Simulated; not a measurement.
## One crystal, many levels of theory: SnSe2/SnSe2 (1T bilayer)

Wanted: a ladder of band gaps for SnSe2/SnSe2 (1T bilayer), from density functionals to G0W0.

Method: density functionals, hybrids and G0W0, plane waves, PAW.

**1. The structure**

The cell holds 6 atoms: 2 Sn and 4 Se. Cell: a = 3.824 Å, b = 3.824 Å, c = 43.500 Å, α = 90.0°, β = 90.0°, γ = 120.0°. Regions: layer 1 (SnSe2), 3 atoms (1 Sn and 2 Se); layer 2 (SnSe2), 3 atoms (1 Sn and 2 Se). Vacuum lies along c.

The structure was relaxed with PBE-D3(BJ). At the settings of the band run the largest force is still 0.09 eV/Å. The runs that relaxed it are not among those shown. The Coulomb interaction is cut off across the vacuum.

The logs state that the PAW files were generated under PBE.

**2. PBE on the 6×6×1 mesh**

Levels along a band path and on the mesh show where this functional puts the band edges.

This step: DFT, PBE, plane waves, PAW; PAW set soft_1.

input.yaml

```yaml
crystal:
  lattice:
    - [3.8236047219, 0.0, 0.0]
    - [-1.9118023609, 3.3113388232, 0.0]
    - [0.0, 0.0, 43.5]
  atoms:
    - { symbol: Sn, position: [0.0, 0.0, 0.4203222531] }
    - { symbol: Se, position: [0.3333333333, 0.6666666667, 0.4571002177] }
    - { symbol: Se, position: [0.6666666667, 0.3333333333, 0.3835456328] }
    - { symbol: Sn, position: [0.0, 0.0, 0.5796777469] }
    - { symbol: Se, position: [0.6666666667, 0.3333333333, 0.6164543672] }
    - { symbol: Se, position: [0.3333333333, 0.6666666667, 0.5428997823] }
  periodic: [true, true, false]
kpoints:
  mp_grid: { grid: [6, 6, 1] }
  band_path:
    path:
      - [0, 0, 0]
      - [0.5, 0, 0]
      - [0.3333333333333, 0.3333333333333, 0]
      - [0, 0, 0]
    npoints: 10
hamiltonian:
  xc: pbe
  pseudopotentials: { kind: paw, paw: { folder: soft_1 } }
scf:
  occupations: { method: fermi_dirac, width: 0.02 }
  n_extra_bands: 6
output:
  eigenvalues: true
  forces: true
  stress: true
  write_density: true
  write_potential: true
  elf: true
  volumetric_format: npy
```

Run with:

```console
> dft run input.yaml --threads 4 --pin off --max-ram 17510MiB --backend cpu --events-out ev --progress --plain --runs-dir out
```

Numbers of over 12 decimals in the logs are rounded to 6 here.

What it wrote:

```text
scf.n_extra_bands = 6 over 46 filled bands (N_el = 92.0): the run solves 52 bands
Engine: dft, x86_64-unknown-linux-gnu
Pseudopotentials: kind: paw
Pseudopotential: Sn, paw, valence charge 14, recommended cutoff 420 eV (normal), soft_1/Sn.paw
Pseudopotential: Se, paw, valence charge 16, recommended cutoff 420 eV (normal), soft_1/Se.paw
Functional definition: PBE
  parameter kappa = 0.804
  parameter beta = 0.066725
  exchange = pbe_x(kappa = kappa, mu = beta*pi^2/3)
  correlation = pbe_c(beta = beta)
Crystal: 6 atoms, lattice volume = 550.764 Å³
Basis set: ecut = 420 eV, 10753 PW (Γ), exchange–correlation on 54×54×600 points (8 copies of the dense FFT grid, shifted against one another)
Bands: 52, of which v1, the nominal top of the filled ones, is band 46 counted from 1 (45 counted from 0)
Symmetry: 12 space group operations
Space group: P-6m2 (ITA 187), of the structure as read, at distance tolerance 8.2e-5 Å
k-points: 7 of 36 (time reversal used)
Non-local potential: Sn, projectors of the file, l = 0: 2, l = 1: 2, l = 2: 2, l = 3: 1
Non-local potential: Se, projectors of the file, l = 0: 2, l = 1: 2, l = 2: 3, l = 3: 1
PAW form: soft (Blöchl's): semilocal exchange-correlation on the pseudo side does not see the compensation charge
PAW one-centre angular grid: Sn, 590 points (default); XC on 64 Gauss nodes
PAW one-centre angular grid: Se, 590 points (default); XC on 64 Gauss nodes
Initial density: superposition of atomic densities (neutral atoms: chi_scale 0, normalization atom)
Initial wavefunctions: pseudopotential atomic-orbital guess
Functional: x = pbe(κ = 0.804, μ = 0.219515), c = pbe(β = 0.066725)
iter 1 solved again at ethr=2.25e-3 eV; its pass at ethr=3.10e-3 eV (dr2=2.07e0 eV) is discarded
SCF iter   1: F=—  HF=-33927.464652 eV  |F-HF|=—  |Δ(HF+E_count)|=         —  Δρ=1.59e-2  dr2=2.08e0  ethr=2.25e-3  ⟨swp⟩=1.4  Hψ=2380  notcnv=0
preconditioner: auto → Resta (q_TF=auto, 2.025 Å⁻¹)  ε∞=1.6  [insulator: Δε(μ)=0.953 eV  Ē_g=14.672 eV  σ=0.020 eV  W_gap=1.00  n_scr=82 (ndim 8)  ℏωp=11.4 eV  f_vac=0.687  D(μ)=0.00/eV (n_scr^D=0)  ε∞_Penn≈1.6  vacuum switching on, ρ_ref=1.6e-2 e/Å³]
SCF iter   2: F=—  HF=-33926.931950 eV  |F-HF|=—  |Δ(HF+E_count)|=   5.33e-1  Δρ=6.95e-3  dr2=2.79e-1  ethr=2.25e-3  ⟨swp⟩=4.1  Hψ=668  notcnv=0
SCF iter   3: F=—  HF=-33926.900790 eV  |F-HF|=—  |Δ(HF+E_count)|=   3.12e-2  Δρ=3.58e-3  dr2=6.34e-2  ethr=3.03e-4  ⟨swp⟩=3.9  Hψ=665  notcnv=0  defer=10
SCF iter   4: F=—  HF=-33926.901319 eV  |F-HF|=—  |Δ(HF+E_count)|=   5.29e-4  Δρ=1.07e-3  dr2=3.55e-2  ethr=6.89e-5  ⟨swp⟩=4.0  Hψ=592  notcnv=0  defer=10
SCF iter   5: F=—  HF=-33926.903615 eV  |F-HF|=—  |Δ(HF+E_count)|=   2.30e-3  Δρ=9.52e-4  dr2=5.32e-2  ethr=3.86e-5  ⟨swp⟩=4.0  Hψ=563  notcnv=0  defer=10
SCF iter   6: F=—  HF=-33926.899228 eV  |F-HF|=—  |Δ(HF+E_count)|=   4.39e-3  Δρ=3.57e-4  dr2=5.90e-3  ethr=3.86e-5  ⟨swp⟩=3.1  Hψ=499  notcnv=0  defer=10
SCF iter   7: F=—  HF=-33926.898640 eV  |F-HF|=—  |Δ(HF+E_count)|=   5.87e-4  Δρ=9.94e-5  dr2=4.45e-4  ethr=6.42e-6  ⟨swp⟩=2.4  Hψ=512  notcnv=0  defer=10
SCF iter   8: F=—  HF=-33926.898625 eV  |F-HF|=—  |Δ(HF+E_count)|=   1.50e-5  Δρ=1.81e-5  dr2=1.84e-6  ethr=4.84e-7  ⟨swp⟩=2.9  Hψ=500  notcnv=0  defer=10
SCF iter   9: F=—  HF=-33926.898597 eV  |F-HF|=—  |Δ(HF+E_count)|=   2.88e-5  Δρ=1.09e-5  dr2=5.58e-7  ethr=2.00e-9  ⟨swp⟩=3.3  Hψ=836  notcnv=0  defer=10
SCF iter  10: F=—  HF=-33926.898597 eV  |F-HF|=—  |Δ(HF+E_count)|=   1.74e-8  Δρ=4.85e-6  dr2=2.13e-7  ethr=6.06e-10  ⟨swp⟩=3.0  Hψ=763  notcnv=0  defer=10
SCF iter  11: F=-33926.898596 eV  HF=-33926.898596 eV  |F-HF|=3.90e-8  |Δ(HF+E_count)|=   8.47e-8  Δρ=2.22e-6  dr2=3.70e-8  ethr=1.09e-10  ⟨swp⟩=22.3  Hψ=3444  notcnv=0
SCF 1 converged in 11 iterations: F = -33926.898596 eV  dr2 = 3.70e-8
[...]
NSCF: frozen V_eff on 31 k-points
SCF converged after 11 iterations
Free energy (F): -33926.898596 eV
Harris-Foulkes:  -33926.898596 eV  (|F-HF|=3.90e-8)
Internal energy: -33926.898596 eV  (E = F + TS)
E sigma→0 (E₀):  -33926.898596 eV
Entropy (-TS):   -0.000000 eV (-0.000 meV/atom)
Fermi energy:    -5.627624 eV
--- Per-component energies (eV) ---
  E_band       = -2998.165623
  E_kinetic    = 778.887150
  E_local      = -411581.143961  (includes V_loc(G=0)·N_el)
  E_nonlocal   = -1127.318670
  E_hartree    = 205428.735161
  E_xc         = -590.334185
  E_vxc        = -519.862956  (∫ρ·V_xc dr)
  E_paw        = -17263.548732  (= ΣΔE_a)
  E_vpaw       = -1406.226887  (= ΣTr[D̂ρ^β])
  E_aug_tail   = -0.000936  (compensation charges beyond the density's cutoff)
  E_ewald      = 190427.825577
  E_smearing   = -0.000000  (= −TS)
  E_closure    = -0.000000  (closes the sum)
  Σ components = -33926.898596   (vs F -33926.898596, Δ=0.00e0)
--- Forces (eV/Å), atoms counted from 1 ---
  atom   1  Sn    -0.00000000    -0.00000000    -0.02967212
  atom   2  Se    -0.00000000    -0.00000000     0.00235139
  atom   3  Se     0.00000000     0.00000000    -0.09281157
  atom   4  Sn    -0.00000000    -0.00000000     0.02967212
  atom   5  Se     0.00000000     0.00000000     0.09281157
  atom   6  Se    -0.00000000    -0.00000000    -0.00235139
  max |Σ_I F_I| component: 8.67e-18 eV/Å
--- 2D stress c σ (N/m, compression-positive) ---
        2.260369       0.000000       0.000000
        0.000000       2.260369       0.000000
        0.000000       0.000000       0.000000
  P = ½ c Tr σ = 2.2604 N/m
--- Band table (eV; the first three rows and the last of 7) ---
  k-point 0: bands = [... 42 lower, -6.0595, -6.0595, -6.0166, -6.0166, -4.5642, -4.0446, -2.8748, -2.8005, ... 2 higher]
  k-point 1: bands = [... 42 lower, -7.0692, -6.6222, -6.0065, -5.9537, -3.8202, -3.6045, -2.1968, -1.9181, ... 2 higher]
  k-point 2: bands = [... 42 lower, -6.9902, -6.4659, -6.2243, -6.1624, -4.7688, -4.5901, -1.9461, -1.5927, ... 2 higher]
  k-point 6: bands = [... 42 lower, -7.1625, -6.9102, -6.8036, -6.5578, -4.3085, -4.0708, -1.0411, -1.0198, ... 2 higher]
```

The job ended after 9.6 s (4 threads of AMD EPYC 9R14 (Zen 4), shared host; peak memory 1.5 GiB; 37 s of CPU time).

Numbers from this step:

| Property | Result |
| --- | --- |
| filled bands | 46 |
| gap | 0.6261 eV |
| valence top at | k = (0.100, 0.000, 0.000) |
| conduction bottom at | M |
| least direct gap | 0.9677 eV |
| cell height | 43.5 Å |
| thickness between outer atoms | 10.13 Å |
| ionisation potential (top face) | 5.943 eV |
| electron affinity (top face) | 5.317 eV |

Over mesh and path the gap is 0.626 eV, from k = (0.100, 0.000, 0.000) to k = (0.500, 0.000, 0.000). The least direct gap found is 0.968 eV, at k = (0.500, 0.000, 0.000).

**3. PBE+SOC on the 6×6×1 mesh**

This run has two-component orbitals with spin-orbit coupling.

This step: DFT, PBE with spin-orbit coupling, plane waves, PAW; PAW set soft_1.

input.yaml, the sections that differ from step 2:

```yaml
kpoints:
  mp_grid: { grid: [6, 6, 1] }
  band_path:
    path:
      - [0.0, 0.0, 0.0]
      - [0.5, 0.0, 0.0]
      - [0.3333333333, 0.3333333333, 0.0]
      - [0.1, 0.0, 0.0]
    npoints: 1
hamiltonian:
  xc: pbe
  pseudopotentials: { kind: paw_fr, paw: { folder: soft_1 } }
scf:
  occupations: { method: fermi_dirac, width: 0.02 }
  n_extra_bands: 12
magnetization:
  noncollinear: true
  spin_orbit: true
# crystal, output: as in step 2
```

What it wrote:

```text
[...]
non-collinear run that drives no moment, with spin-orbit: no starting moment large enough to seed its density (crystal.atoms[].spin), no starting occupations that ask for one, no magnetisation constraint and no magnetic field, so the semilocal B_xc is pinned to zero
Crystal: 6 atoms, lattice volume = 550.764 Å³
Basis set: ecut = 420 eV, 10753 PW (Γ), exchange–correlation on 54×54×600 points (8 copies of the dense FFT grid, shifted against one another)
Bands: 104, of which v1, the nominal top of the filled ones, is band 92 counted from 1 (91 counted from 0)
Symmetry: 12 space group operations + 12 with time reversal
[...]
k-points: 7 of 36 (time reversal used)
Projection manifold: j_resolved (fully-relativistic pseudo-atomic orbitals)
[...]
atom   2  Se    -0.00000000    -0.00000000     0.00813805
  atom   3  Se     0.00000000     0.00000000    -0.09812179
  atom   4  Sn    -0.00000000    -0.00000000     0.02952699
  atom   5  Se     0.00000000     0.00000000     0.09812179
  atom   6  Se    -0.00000000    -0.00000000    -0.00813805
  max |Σ_I F_I| component: 1.73e-17 eV/Å
--- 2D stress c σ (N/m, compression-positive) ---
        2.314800       0.000000       0.000000
       -0.000000       2.314800       0.000000
        0.000000       0.000000       0.000000
  P = ½ c Tr σ = 2.3148 N/m
--- Band table (eV; the first three rows and the last of 7) ---
  k-point 0: bands = [... 88 lower, -5.9226, -5.9226, -5.8792, -5.8792, -4.5465, -4.5465, -4.0280, -4.0280, ... 8 higher]
  k-point 1: bands = [... 88 lower, -5.9879, -5.9879, -5.9438, -5.9438, -3.8127, -3.8127, -3.6009, -3.6009, ... 8 higher]
  k-point 2: bands = [... 88 lower, -6.1812, -6.1812, -6.1445, -6.1445, -4.7570, -4.7570, -4.5792, -4.5792, ... 8 higher]
  k-point 6: bands = [... 88 lower, -6.8392, -6.7634, -6.5873, -6.5256, -4.3042, -4.2983, -4.0667, -4.0620, ... 8 higher]
[key lines of the parts left out:]
SCF converged after 9 iterations
Magnetization: |M| = 0.0000 μB,  M = (+0.0000, +0.0000, +0.0000) μB
Free energy (F): -33931.844758 eV
Fermi energy:    -5.596052 eV
```

Wall time 40 s (4 threads); peak memory 4.1 GiB.

Numbers from this step:

| Quantity | Value |
| --- | --- |
| gap | 0.5819 eV |
| valence top at | Γ |
| conduction bottom at | M |
| least direct gap | 0.9535 eV |
| cell height | 43.5 Å |
| thickness between outer atoms | 10.13 Å |
| ionisation potential (top face) | 5.879 eV |
| electron affinity (top face) | 5.297 eV |

Over mesh and listed points the gap is 0.582 eV, from k = Γ to k = (0.500, 0.000, 0.000). The least direct gap found is 0.953 eV, at k = (0.500, 0.000, 0.000). PBE+SOC against PBE: 0.582 − 0.626 = −0.044 eV. Mesh, set of files and cutoff are the same, but the valence top lies at another k point, so this need not be the shift of one pair of states. The spin-orbit run sees mesh and listed points alone, so its gap is an upper bound: the coupling can move an edge off these points, the more so as this crystal has no centre of inversion, and the change over the zone, its sign included where it is small, is not known. The program's warnings for this run: xc potential rough in thin density.

**4. HSE06 on the 6×6×1 mesh**

HSE06 mixes in a quarter of exact exchange at short range.

This step: DFT, HSE06, plane waves, PAW; PAW set soft_1.

input.yaml, the sections that differ from step 3:

```yaml
hamiltonian:
  xc: hse06
  pseudopotentials: { kind: paw, paw: { folder: soft_1 } }
scf:
  occupations: { method: fixed }
  n_extra_bands: 6
output:
  eigenvalues: true
# crystal, kpoints: as in step 3
# magnetization: removed
```

What it wrote:

```text
[...]
davidson cushion auto → on  (no smearing: the cushion is to keep the highest requested band from converging to the state above it; pin scf.eigensolver.cushion to override)
Crystal: 6 atoms, lattice volume = 550.764 Å³
Basis set: ecut = 420 eV, 10753 PW (Γ)
Bands: 52, of which v1, the nominal top of the filled ones, is band 46 counted from 1 (45 counted from 0)
Symmetry: 12 space group operations
[...]
k-points: 7 of 36 (time reversal used)
[...]
k-point 0: bands = [... 42 lower, -6.6076, -6.6076, -6.5622, -6.5622, -4.3681, -3.8282, -2.6099, -2.5305, ... 2 higher]
  k-point 1: bands = [... 42 lower, -7.7307, -7.2546, -6.5509, -6.4953, -3.6051, -3.3757, -1.9048, -1.5982, ... 2 higher]
  k-point 2: bands = [... 42 lower, -7.6577, -7.0898, -6.7907, -6.7256, -4.6352, -4.4433, -1.6379, -1.2621, ... 2 higher]
  k-point 6: bands = [... 42 lower, -7.8317, -7.5570, -7.4482, -7.1702, -4.1246, -3.8612, -0.7040, -0.6520, ... 2 higher]
  the weakly bound empty levels are not read free of the cell's end (exact_exchange)
[key lines of the parts left out:]
Free energy (F): -33941.136830 eV
Fermi energy:    -6.495285 eV
```

The job ended after 2.8 min (4 threads; peak memory 9.2 GiB).

This step gave:

| Item | Value |
| --- | --- |
| gap | 1.251 eV |
| valence top at | k = (0.100, 0.000, 0.000) |
| conduction bottom at | M |
| least direct gap | 1.629 eV |
| ionisation potential (top face) | 6.485 eV |
| electron affinity (top face) | 5.233 eV |
| exact-exchange fraction | 0.25 |

Over mesh and listed points the gap is 1.251 eV, from k = (0.100, 0.000, 0.000) to k = (0.500, 0.000, 0.000). The least direct gap found is 1.629 eV, at k = (0.500, 0.000, 0.000). On the 6×6×1 mesh alone the same run gives 1.262 eV, so that mesh misses an edge of HSE06: 1.262 − 1.251 = +0.011 eV. HSE06 against PBE: 1.251 − 0.626 = +0.625 eV, with the same mesh, files and cutoff, and both edges at the same k points.

**5. G0W0@PBE, 6×6×1 mesh, 812 empty bands, screening to 75 eV, PAW set soft_1 files**

G0W0 replaces the xc potential by a self-energy built once from the orbitals of the start. Levels are corrected in the window of bands that the input names, at points of the mesh.

This step: G0W0 on PBE, plane waves, PAW; PAW set soft_1.

input.yaml, as its differences from that of step 4:

```diff
@@ -15,11 +15,4 @@
   mp_grid: { grid: [6, 6, 1] }
-  band_path:
-    path:
-      - [0.0, 0.0, 0.0]
-      - [0.5, 0.0, 0.0]
-      - [0.3333333333, 0.3333333333, 0.0]
-      - [0.1, 0.0, 0.0]
-    npoints: 1
 hamiltonian:
-  xc: hse06
+  xc: pbe
   pseudopotentials: { kind: paw, paw: { folder: soft_1 } }
@@ -27,4 +20,8 @@
   occupations: { method: fixed }
-  n_extra_bands: 6
-output:
-  eigenvalues: true
+  convergence: { dr2_threshold: 1.0e-10 }
+gw:
+  n_empty_bands: 812
+  ecut_chi: 75.0
+  qp_bands: [v2, c2]
+  qp_kpoints: band_edges
+  screening: { model: contour_deformation }
```

What it wrote:

```text
[...]
Crystal: 6 atoms, lattice volume = 550.764 Å³
Basis set: ecut = 420 eV, 10753 PW (Γ)
Bands: 56, of which v1, the nominal top of the filled ones, is band 46 counted from 1 (45 counted from 0)
Symmetry: 12 space group operations
[...]
k-points: 7 of 36 (time reversal used)
[...]
1    48     -3.6043   -11.8143    -3.2200   -15.5369  0.7299    -3.0934    -3.1018  root
[...]
5    45     -6.7111   -16.9165     2.0273   -14.3945  0.6992    -7.2178    -7.2058  root
     5    46     -6.3308   -17.2014     1.8445   -14.8913  0.7129    -6.8054    -6.7963  root
     5    47     -4.4354   -11.2094    -2.9146   -14.5517  0.7376    -4.0026    -4.0077  root
     5    48     -4.2114   -11.5736    -3.0099   -15.0494  0.7320    -3.7388    -3.7456  root
[key lines of the parts left out:]
SCF converged after 13 iterations
Free energy (F): -33926.898542 eV
Fermi energy:    -5.953554 eV
```

Wall time 18 min (4 threads); peak memory 14 GiB.

This step gave:

* bands summed: 858
* plane waves in the screening matrix: 823
* G0W0 gap over the corrected points: 1.399 eV
* k of the valence top: 0, 0.1667, 0
* k of the conduction bottom: 0, -0.5, 0
* starting gap on the mesh: 0.6366 eV
* Z at the valence top: 0.7192
* Z at the conduction bottom: 0.7480
* least direct G0W0 gap over the corrected points: 1.758 eV

Over 6 of 7 irreducible mesh points the G0W0 gap is 1.399 eV, from k = (0.000, 0.167, 0.000) to k = (0.000, -0.500, 0.000). The PBE gap of this run on the mesh is 0.637 eV. The two states that bound the G0W0 gap lie that far apart at the start, so the correction of the gap is 1.399 − 0.637 = +0.762 eV.

**6. The ladder**

Each gap is the least one over the points named; times are wall times on shared hosts, not benchmarks. A G0W0 time includes the run's own self-consistent start. Runs with listed points see these and the mesh alone, so an edge that moves elsewhere is missed. Rows marked * are further runs, not shown as steps, whose inputs differ from the G0W0 step on the same start in the columns given; solver thresholds can differ too. Symmetry makes (0.500, 0.000, 0.000) and (0.000, -0.500, 0.000) one point.

```csv
level,mesh,"files, cutoff","bands summed, screening",points,gap (eV),valence top,conduction bottom,least direct gap (eV),time
PBE,6×6×1,"soft_1 PAW, 420 eV",-,mesh and path,0.626,"(0.100, 0.000, 0.000)","(0.500, 0.000, 0.000)",0.968,9.6 s
PBE+SOC,6×6×1,"soft_1 PAW, 420 eV",-,mesh and listed points,0.582,Γ,"(0.500, 0.000, 0.000)",0.953,40 s
HSE06,6×6×1,"soft_1 PAW, 420 eV",-,mesh and listed points,1.251,"(0.100, 0.000, 0.000)","(0.500, 0.000, 0.000)",1.629,2.8 min
G0W0@PBE*,6×6×1,"soft_1 PAW, 420 eV","374, 41 eV",6 of 7 irreducible mesh points,1.364,"(0.000, 0.167, 0.000)","(0.000, -0.500, 0.000)",1.744,2.9 min
G0W0@PBE,6×6×1,"soft_1 PAW, 420 eV","858, 75 eV",6 of 7 irreducible mesh points,1.399,"(0.000, 0.167, 0.000)","(0.000, -0.500, 0.000)",1.758,18 min
```

**7. Results**

```yaml
pbe_over_mesh_and_path: 0.626 eV
pbe_soc_over_mesh_and_listed_points: 0.582 eV
hse06_over_mesh_and_listed_points: 1.251 eV
g0w0_pbe_858_bands_6x6x1_over_6_of_7_irreducible_mesh_points: 1.399 eV
known_limits: finite bands, screening cutoff and k mesh; no spin-orbit coupling in G0W0
```

In words: The rows run from 0.582 eV (PBE+SOC) to 1.399 eV (G0W0@PBE (858 bands, 6×6×1)). They differ in bands and screening cutoff of G0W0 and the points over which the gap was sought as well as in level, so only pairs that share these are like for like. HSE06 against PBE: 1.251 − 0.626 = +0.625 eV, with the same mesh, files and cutoff, and both edges at the same k points. G0W0@PBE (858 bands, 6×6×1) moves the gap of its own start on the mesh by 1.399 − 0.637 = +0.762 eV, between the same two levels. Over mesh and path, PBE puts the valence top at k = (0.100, 0.000, 0.000), where no G0W0 correction was computed. The G0W0 gap over the whole zone is therefore not known from this run; at its settings it can only be equal to or under the 1.399 eV found, and no correction is carried over from another point. For the start itself the gap is 0.626 eV over mesh and path and 0.637 eV on the mesh of the G0W0 run. What spin-orbit coupling does to the G0W0 levels was not computed, so no sum with the G0W0 gap is formed. For G0W0@PBE: from 374 bands and 41 eV to 858 bands and 75 eV the gap moves by 1.399 − 1.364 = +0.035 eV; bands and screening cutoff rise together, so their parts are not told apart. Two runs can't test a law of convergence, so the limit is not known. The G0W0 runs are scalar-relativistic. No pair of G0W0 runs that differ in the mesh alone is shown (6×6×1 is a supercell whose nearest images lie 23 Å apart), so the error from the mesh is not known here. G0W0 is shown with one set of atomic data (soft_1 PAW), so the error from the files is not known here.

[Paths, hosts, dates, memory and timing lines, banners, echoed tables and standing remarks are left out of the program output.]

[Logs are printed without paths, hosts, clocks, repeated set-up lines and the standing remarks that a program may print on its own settings, such as how far it seeks lower states.]

[Runs of the session that timed out or met a known fault of the program may be left out.]

[Cells called generated may have been cut or substituted from an entry of the Crystallography Open Database or the Materials Project.]

[Hosts, paths, dates, database ids (printed as entryN), source tags and the programs' standing remarks are cut or masked in the printed files.]
